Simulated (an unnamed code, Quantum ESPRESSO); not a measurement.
# BaO, rock salt type, strained in the (001) plane: the gap on the mesh at a withheld member of a series

How the rows were computed: Quantum ESPRESSO 7.5, PBE, PseudoDojo norm-conserving. The cubic cell is relaxed first; each member is held at its strain in the plane while the axis along [001] relaxes. pwcond (ikind = 0) gives the complex bands along [001] at three points across. Fixed occupations. The series steps biaxial strain in the plane.

```
biaxial strain in the plane  gap on the mesh (eV)
                       -4 %                 1.725
                       -3 %                 1.823
                       -2 %                 1.917
                       -1 %                 2.010
                        1 %                 2.038
                        2 %                 1.977
                        3 %                 1.921
                        4 %                 1.868
```

**Question.** What is the gap on the mesh at 0 %?

By hand: The rows at -1 % and 1 % give a slope of (2.038 − (2.010))/(1 − (−1)) = 0.014, so a straight line gives 2.024 eV. A parabola through these and the row at -2 % gives 2.050 eV.

What the calculation gave: 2.101 eV. The line misses by −0.077 and the parabola by −0.051 eV. Neither catches the point well; the series is not smooth on this step.

Caveats: Atoms keep their symmetric sites, so polar or tilted distortions are left out; semilocal gaps and decay constants are too small; no spin-orbit coupling; three points across.

Measured cost of this study's runs, whether or not they are used above (PBE, BaO, 4 atoms), all on 4 MPI ranks of Arm Neoverse V1, shared host:

| program | run | k-mesh | cutoff | runs | wall time |
| --- | --- | --- | --- | --- | --- |
| Quantum ESPRESSO's pw.x | cell relaxation | 6×6×6 | 90 Ry | 9 | 59 s to 2.8 min each |
| Quantum ESPRESSO's pw.x | SCF | 6×6×6 | 72 Ry | 9 | 20 to 29 s each |
| Quantum ESPRESSO's pwcond.x | complex bands | – | – | 9 | 2 to 2.6 min each |

Each time is that of one step. Some steps read the files of earlier runs, which need not all be listed here.

[Logs are printed without paths, hosts, clocks, repeated set-up lines and the standing remarks that a program may print on its own settings, such as how far it seeks lower states.]
